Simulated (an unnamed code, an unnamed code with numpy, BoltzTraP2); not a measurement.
# KLiBr2 (invented, alpha-NaFeO2 type): deformation potentials from strained cells

What does a small strain do to the gap and valleys of KLiBr2 (invented, alpha-NaFeO2 type)? The cell was relaxed beforehand at this level; its volume lies 3.8 % under that of the starting entry.

Calculated with the unnamed code; DFT PBEsol, scalar-relativistic, plane waves, PAW.

This is a report of a sequence of runs, with most program output left out.

## 1. Set-up

Symmetry: R-3m, No. 166, trigonal system. The conventional cell has a = 4.170 Å, b = 4.170 Å, c = 21.329 Å, α = 90.00°, β = 90.00°, γ = 120.00°. Nearest to Li lie 6 Br at 2.81 Å. K has 6 Br at 3.19 Å nearest. Br has 3 Li at 2.81 Å and 3 K at 3.19 Å nearest. Farther neighbours and most contacts between anions are not listed.

## 2. Tighter thresholds

The runs that follow take small differences, which need a base closer to rest than an ordinary relaxation gives.

Contents of input.yaml:

```yaml
crystal:
  lattice:
    - [2.0848708093, 1.2037005536, 7.1096984448]
    - [-2.0848708093, 1.2037005536, 7.1096984448]
    - [0.0, -2.4074016154, 7.1096983587]
  atoms:
    - { symbol: Li, position: [1.0, 0.0, 0.0] }
    - { symbol: K, position: [0.5, 0.5, 0.5] }
    - { symbol: Br, position: [0.2649406359, 0.2649406359, 0.2649406359] }
    - { symbol: Br, position: [0.7350593641, 0.7350593641, 0.7350593641] }
kpoints:
  mp_grid: { grid: [6, 6, 6] }
hamiltonian:
  xc: pbesol
scf:
  occupations: { method: fixed }
output:
  forces: true
  stress: true
  eigenvalues: true
relax:
  adjacent_minimum: "off"
  f_tol: 0.001
  max_steps: 60
  cell: { stress_tol: 0.01 }
```

Run with:

```
> dft run input.yaml --threads 2 --pin off --max-ram 5120MiB --backend cpu --events-out ev --progress --plain --runs-dir out
```

It took 3.3 s on 2 threads of AMD EPYC 9R45, shared host; peak memory 0.47 GiB; 6.3 s of CPU time.

Relaxation path:

```csv
step,energy less that of the first step (eV),largest force component (eV/Å),pressure (GPa),volume (Å³)
1,0.0000,0.0024,0.00,107.05
2,0.0000,0.0001,0.00,107.02
3,0.0000,0.0012,0.00,107.02
4,0.0000,0.0017,0.00,107.03
5,0.0000,0.0001,0.00,107.01
6*,0.0000,0.0001,0.00,107.01
```

Relaxation steps marked * repeat the geometry before them on a plane-wave basis chosen anew for their cell, so energy and pressure can jump there. Relaxation step 4 was tried and not accepted.

Forces are held to the 12 operations that the run works with; a distortion that breaks them can't arise in this run.

```
conventional cell, symmetrised  before   after  change
                         a (Å)   4.170   4.166  -0.1 %
                         b (Å)   4.170   4.166  -0.1 %
                         c (Å)  21.329  21.357  +0.1 %
              volume (Å³/atom)   26.76   26.75  -0.0 %
```

The relaxed structure:

```xyz
4
Lattice="2.0831 1.2027 7.1190 -2.0831 1.2027 7.1190 0.0000 -2.4054 7.1190" Properties=species:S:1:pos:R:3 pbc="T T T"
Li    2.0831    1.2027    7.1190
K     0.0000    0.0000   10.6784
Br    0.0000    0.0000    5.6589
Br    0.0000    0.0000   15.6979
```

This step gave:

* free energy: -7198.3834 eV
* pressure: -0.001062 GPa
* energy per atom: -1799.5959 eV
* volume per atom: 26.75 Å³
* VBM k: 0, 0, 0
* CBM k: 0, 0, 0
* gap on the ground-state mesh: 4.341 eV
* direct gap on the ground-state mesh: 4.341 eV

## 3. Curvature at the band edges

Central differences along 13 directions give the curvature at each extremum. Two step lengths are used, which the caption names.

Contents of input.yaml:

```yaml
crystal:
  lattice:
    - [2.0831389144, 1.2027006433, 7.1189572739]
    - [-2.0831389144, 1.2027006433, 7.1189572739]
    - [0.0, -2.4054017956, 7.1189571879]
  atoms:
    - { symbol: Li, position: [1.0, 0.0, 0.0] }
    - { symbol: K, position: [0.5, 0.5, 0.5] }
    - { symbol: Br, position: [0.2649708044, 0.2649708044, 0.2649708044] }
    - { symbol: Br, position: [0.7350291956, 0.7350291956, 0.7350291956] }
kpoints:
  mp_grid: { grid: [6, 6, 6] }
hamiltonian:
  xc: pbesol
scf:
  occupations: { method: gaussian, width: 0.01 }
  n_extra_bands: 10
output:
  eigenvalues: true
  eigenstates:
    kpoints:
      - [0.0, 0.0, 0.0]
      - [0.002652335, -0.002652335, 0.0]
      - [0.001531326, 0.001531326, -0.003062653]
      - [0.009064138, 0.009064138, 0.009064138]
      - [0.002958295, -0.000792673, -0.002165622]
      - [0.000792673, -0.002958295, 0.002165622]
      - [0.008284797, 0.004533829, 0.006409313]
      - [-0.004533829, -0.008284797, -0.006409313]
      [... 98 more points cut here ...]
checkpoint:
  read: start.run
  write: ck
  compress: false
  write_wavefunctions: false
  write_every: 100000
```

The job ended after 1.6 s (2 threads; peak memory 0.46 GiB; 3 s of CPU time).

Numbers from this step:

```
free energy                     : -7198.3835 eV
gap                             : 4.341 eV
least direct gap at the extrema : 4.341 eV
```

Principal masses from central differences at 0.008 and 0.03 1/Å; none where several bands meet, where no mass tensor could be fitted or where the gap at the point is too small for a parabola; none for the valence maximum, since another band lies close below it and the curvature changes within a few kT or between the two step lengths. Band extrema:

```csv
band,point,k1,k2,k3,valleys in the zone,degeneracy,E - E_VBM (eV),direct gap there (eV),m1 (m_e),m2 (m_e),m3 (m_e),DOS mass of one valley (m_e),conductivity mass (m_e),non-parabolicity (1/eV)
conduction,Γ,0,0,0,1,1,4.341,4.341,0.326,0.366,0.366,0.352,0.351,-
valence,Γ,0,0,0,1,1,0,4.341,-,-,-,-,-,-
```

The refined gap is 4.341 eV, within a few meV of the value on the ground-state mesh.

## 4. Strained cell: uniform, +0.5 %

Uniform scaling of the cell gives the volume potentials and the stiffness against it.

The cell differs from the one that the last finished run ended in (a 7.514 → 7.552 Å, b 7.514 → 7.552 Å, c 7.514 → 7.552 Å).

Contents of input.yaml:

```yaml
crystal:
  lattice:
    - [2.093554609, 1.2087141465, 7.1545520603]
    - [-2.093554609, 1.2087141465, 7.1545520603]
    - [0.0, -2.4174288046, 7.1545519739]
  atoms:
    - { symbol: Li, position: [1.0, 0.0, 0.0] }
    - { symbol: K, position: [0.5, 0.5, 0.5] }
    - { symbol: Br, position: [0.2649708044, 0.2649708044, 0.2649708044] }
    - { symbol: Br, position: [0.7350291956, 0.7350291956, 0.7350291956] }
kpoints:
  mp_grid: { grid: [6, 6, 6] }
hamiltonian:
  xc: pbesol
scf:
  occupations: { method: gaussian, width: 0.01 }
  n_extra_bands: 7
output:
  forces: true
  stress: true
  eigenvalues: true
  eigenstates: { kpoints: [[0.0, 0.0, 0.0], [0.0, 0.0, 0.0]] }
  write_potential: true
  volumetric_format: npy
relax:
  adjacent_minimum: "off"
  f_tol: 0.002
  max_steps: 30
```

The job ended after 1.9 s (2 threads; peak memory 0.47 GiB; 3.6 s of CPU time).

No atom moved by 0.005 Å in the relaxation.

From the run's Fermi level; bands 1 to 13 are filled. Levels at the listed points:

| k1 | k2 | k3 | band 11 (eV) | band 12 (eV) | band 13 (eV) | band 14 (eV) | band 15 (eV) | band 16 (eV) |
| --- | --- | --- | --- | --- | --- | --- | --- | --- |
| 0 | 0 | 0 | -2.151 | -2.151 | -2.151 | 2.151 | 3.689 | 4.89 |
| 0 | 0 | 0 | -2.151 | -2.151 | -2.151 | 2.151 | 3.689 | 4.89 |

The pressure is -0.31 GPa.

## 5. Strained cell: uniform, -0.5 %

The same strain reversed: the difference of the two runs gives the linear term.

The cell differs from the one that the last finished run ended in (a 7.552 → 7.477 Å, b 7.552 → 7.477 Å, c 7.552 → 7.477 Å).

input.yaml: that of step 4 with these lines changed.

```diff
@@ -2,5 +2,5 @@
   lattice:
-    - [2.093554609, 1.2087141465, 7.1545520603]
-    - [-2.093554609, 1.2087141465, 7.1545520603]
-    - [0.0, -2.4174288046, 7.1545519739]
+    - [2.0727232198, 1.1966871401, 7.0833624876]
+    - [-2.0727232198, 1.1966871401, 7.0833624876]
+    - [0.0, -2.3933747867, 7.083362402]
   atoms:
```

Wall time 1.9 s (2 threads); peak memory 0.47 GiB.

Hardly anything moved in the relaxation; the energy changed by under 0.2 meV an atom.

From the run's Fermi level; bands 1 to 13 are filled. Levels at the listed points:

```csv
k1,k2,k3,band 11 (eV),band 12 (eV),band 13 (eV),band 14 (eV),band 15 (eV),band 16 (eV)
0,0,0,-2.2,-2.2,-2.191,2.191,3.664,4.855
0,0,0,-2.2,-2.2,-2.191,2.191,3.664,4.855
```

The pressure is 0.33 GPa.

## 6. Strained cell: along x, +0.5 %

A stretch along x gives the potentials and stresses for that axis.

input.yaml: that of step 5 with these lines changed.

```diff
@@ -2,5 +2,5 @@
   lattice:
-    - [2.0727232198, 1.1966871401, 7.0833624876]
-    - [-2.0727232198, 1.1966871401, 7.0833624876]
-    - [0.0, -2.3933747867, 7.083362402]
+    - [2.093554609, 1.2027006433, 7.1189572739]
+    - [-2.093554609, 1.2027006433, 7.1189572739]
+    - [0.0, -2.4054017956, 7.1189571879]
   atoms:
```

The job ended after 3.4 s (2 threads; peak memory 0.51 GiB; 6.6 s of CPU time).

Relaxation path:

```csv
step,energy less that of the first step (eV),largest force component (eV/Å)
1,0.0000,0.0074
2,0.0000,0.0026
3,0.0000,0.0017
```

Forces are held to the 4 operations that the run works with; a distortion that breaks them can't arise in this run.

Final coordinates:

```
Li K Br
1.0
     2.09355    1.20270    7.11896
    -2.09355    1.20270    7.11896
     0.00000   -2.40540    7.11896
Li K Br
1 1 2
Direct
  0.00000 0.00000 0.00000
  0.50000 0.50000 0.50000
  0.26421 0.26421 0.26646
  0.73579 0.73579 0.73354
```

From the run's Fermi level; bands 1 to 13 are filled. Levels at the listed points:

```
k1  k2  k3  band 11 (eV)  band 12 (eV)  band 13 (eV)  band 14 (eV)  band 15 (eV)  band 16 (eV)
 0   0   0        -2.177        -2.177        -2.161         2.161         3.671         4.885
 0   0   0        -2.177        -2.177        -2.161         2.161         3.671         4.885
```

## 7. Strained cell: along x, -0.5 %

The opposite sign, so that central differences cancel the even orders.

The cell differs from the one that the last finished run ended in (γ 32.3 → 32.0°; other edges change by under 0.2 %).

input.yaml: that of step 6 with these lines changed.

```diff
@@ -2,4 +2,4 @@
   lattice:
-    - [2.093554609, 1.2027006433, 7.1189572739]
-    - [-2.093554609, 1.2027006433, 7.1189572739]
+    - [2.0727232198, 1.2027006433, 7.1189572739]
+    - [-2.0727232198, 1.2027006433, 7.1189572739]
     - [0.0, -2.4054017956, 7.1189571879]
```

Wall time 3.4 s (2 threads); peak memory 0.52 GiB; 6.5 s of CPU time.

Step by step:

| step | energy less that of the first step (eV) | largest force component (eV/Å) |
| --- | --- | --- |
| 1 | 0.0000 | 0.0074 |
| 2 | 0.0000 | 0.0025 |
| 3 | 0.0000 | 0.0016 |

The run keeps the 4 symmetry operations that it works with, so distortions that break them were not tested.

Final coordinates:

```xyz
4
Lattice="2.0727 1.2027 7.1190 -2.0727 1.2027 7.1190 0.0000 -2.4054 7.1190" Properties=species:S:1:pos:R:3 pbc="T T T"
Li    2.0727    1.2027    7.1190
K     0.0000    0.0000   10.6784
Br    0.0000    0.0053    5.6592
Br    0.0000   -0.0053   15.6977
```

From the run's Fermi level; bands 1 to 13 are filled. Levels at the listed points:

```
k1  k2  k3  band 11 (eV)  band 12 (eV)  band 13 (eV)  band 14 (eV)  band 15 (eV)  band 16 (eV)
 0   0   0        -2.187        -2.177        -2.175         2.175         3.679         4.857
 0   0   0        -2.187        -2.177        -2.175         2.175         3.679         4.857
```

First to last step the energy falls by 0.000 eV; the largest move, 0.005 Å, is that of Br3 and 1 other atom alike.

## 8. Strained cell: along z, +0.5 %

A stretch along z gives the potentials and stresses for that axis.

The cell differs from the one that the last finished run ended in (a 7.511 → 7.548 Å, b 7.511 → 7.548 Å, c 7.514 → 7.548 Å).

input.yaml: that of step 7 with these lines changed.

```diff
@@ -2,5 +2,5 @@
   lattice:
-    - [2.0727232198, 1.2027006433, 7.1189572739]
-    - [-2.0727232198, 1.2027006433, 7.1189572739]
-    - [0.0, -2.4054017956, 7.1189571879]
+    - [2.0831389144, 1.2027006433, 7.1545520603]
+    - [-2.0831389144, 1.2027006433, 7.1545520603]
+    - [0.0, -2.4054017956, 7.1545519739]
   atoms:
```

It took 1.6 s on 2 threads; peak memory 0.47 GiB.

From the run's Fermi level; bands 1 to 13 are filled. Levels at the listed points:

| k1 | k2 | k3 | band 11 (eV) | band 12 (eV) | band 13 (eV) | band 14 (eV) | band 15 (eV) | band 16 (eV) |
| --- | --- | --- | --- | --- | --- | --- | --- | --- |
| 0 | 0 | 0 | -2.174 | -2.159 | -2.159 | 2.159 | 3.691 | 4.856 |
| 0 | 0 | 0 | -2.174 | -2.159 | -2.159 | 2.159 | 3.691 | 4.856 |

## 9. Strained cell: along z, -0.5 %

The cell differs from the one that the last finished run ended in (a 7.548 → 7.481 Å, b 7.548 → 7.481 Å, c 7.548 → 7.481 Å, α 32.0 → 32.3°, β 32.0 → 32.3°, γ 32.0 → 32.3°).

input.yaml: that of step 8 with these lines changed.

```diff
@@ -2,5 +2,5 @@
   lattice:
-    - [2.0831389144, 1.2027006433, 7.1545520603]
-    - [-2.0831389144, 1.2027006433, 7.1545520603]
-    - [0.0, -2.4054017956, 7.1545519739]
+    - [2.0831389144, 1.2027006433, 7.0833624876]
+    - [-2.0831389144, 1.2027006433, 7.0833624876]
+    - [0.0, -2.4054017956, 7.083362402]
   atoms:
```

The job ended after 1.5 s (2 threads; peak memory 0.46 GiB; 2.9 s of CPU time).

From the run's Fermi level; bands 1 to 13 are filled. Levels at the listed points:

| k1 | k2 | k3 | band 11 (eV) | band 12 (eV) | band 13 (eV) | band 14 (eV) | band 15 (eV) | band 16 (eV) |
| --- | --- | --- | --- | --- | --- | --- | --- | --- |
| 0 | 0 | 0 | -2.199 | -2.199 | -2.174 | 2.174 | 3.655 | 4.883 |
| 0 | 0 | 0 | -2.199 | -2.199 | -2.174 | 2.174 | 3.655 | 4.883 |

## 10. Deformation potentials

Levels of different cells share no zero. Differences between bands need none; single edges are taken against a deep semicore band.

This step: DFT PBEsol, scalar-relativistic, plane waves, PAW (unnamed code with numpy post-processing).

Numbers from this step:

* modulus for uniform scaling (Voigt): 21.1 GPa
* conduction volume potential: -0.489 eV, from the deepest semicore band
* valence volume potential: 2.177 eV, from the deepest semicore band
* longitudinal constants: 27.9, 27.9, 41.4 GPa, along x, y and z of the run's Cartesian frame, ions relaxed
* bulk modulus: 20.6 GPa
* volume deformation potential of the gap: -2.667 eV, dE_gap/dlnV

Central differences at +-0.005; hydro per unit volume strain; mean over a degenerate set; potential at the nuclei: smooth potential under a Gaussian of 0.2 Å, mean over atoms; neither reference gives absolute potentials; axial rows are left out, since a level close to the edge can cross it under strain. Deformation, by row:

| strain | band | point | kx (Å⁻¹) | ky (Å⁻¹) | kz (Å⁻¹) | dE/d(strain), from the electrostatic potential at the nuclei (eV) | the same from the deepest semicore band (eV) | lowest branch less the mean (eV) | highest branch less the mean (eV) |
| --- | --- | --- | --- | --- | --- | --- | --- | --- | --- |
| hydro | conduction | Γ | 0 | 0 | 0 | - | -0.489 | - | - |
| hydro | valence | Γ | 0 | 0 | 0 | - | 2.177 | - | - |

One per cent more volume, by uniform scaling, moves the gap of 4.34 eV by -27 meV.

## 11. What came out

* modulus for uniform scaling (Voigt): 21.1 GPa
* conduction volume potential: -0.489 eV, from the deepest semicore band
* valence volume potential: 2.177 eV, from the deepest semicore band
* longitudinal constants: 27.9, 27.9, 41.4 GPa, along x, y and z of the run's Cartesian frame, ions relaxed
* bulk modulus: 20.6 GPa
* volume deformation potential of the gap: -2.667 eV, dE_gap/dlnV

**Reading.** The gap changes by -2.67 eV per unit of uniform volume strain; no pressure coefficient is given, since the simple scheme used here fails for monoclinic and triclinic cells, for very soft cells and where levels near the edge can cross. Uniform shrinking of the cell opens the gap. Differences between bands need no reference. Shifts of a single edge depend on the reference, and the one used here is not absolute. Spin–orbit coupling is left out, which can shift and split bands of the heavier elements. The structure was built on a prototype and is not known to exist; its stability against other structures was not tested.

[Launcher and loader lines and one remark on files are left out of these logs.]

[Logs are printed without paths, hosts, clocks, repeated set-up lines and the standing remarks that a program may print on its own settings, such as how far it seeks lower states.]

[Hosts, paths, dates, database ids (printed as entryN), source tags and the programs' standing remarks are cut or masked in the printed files.]
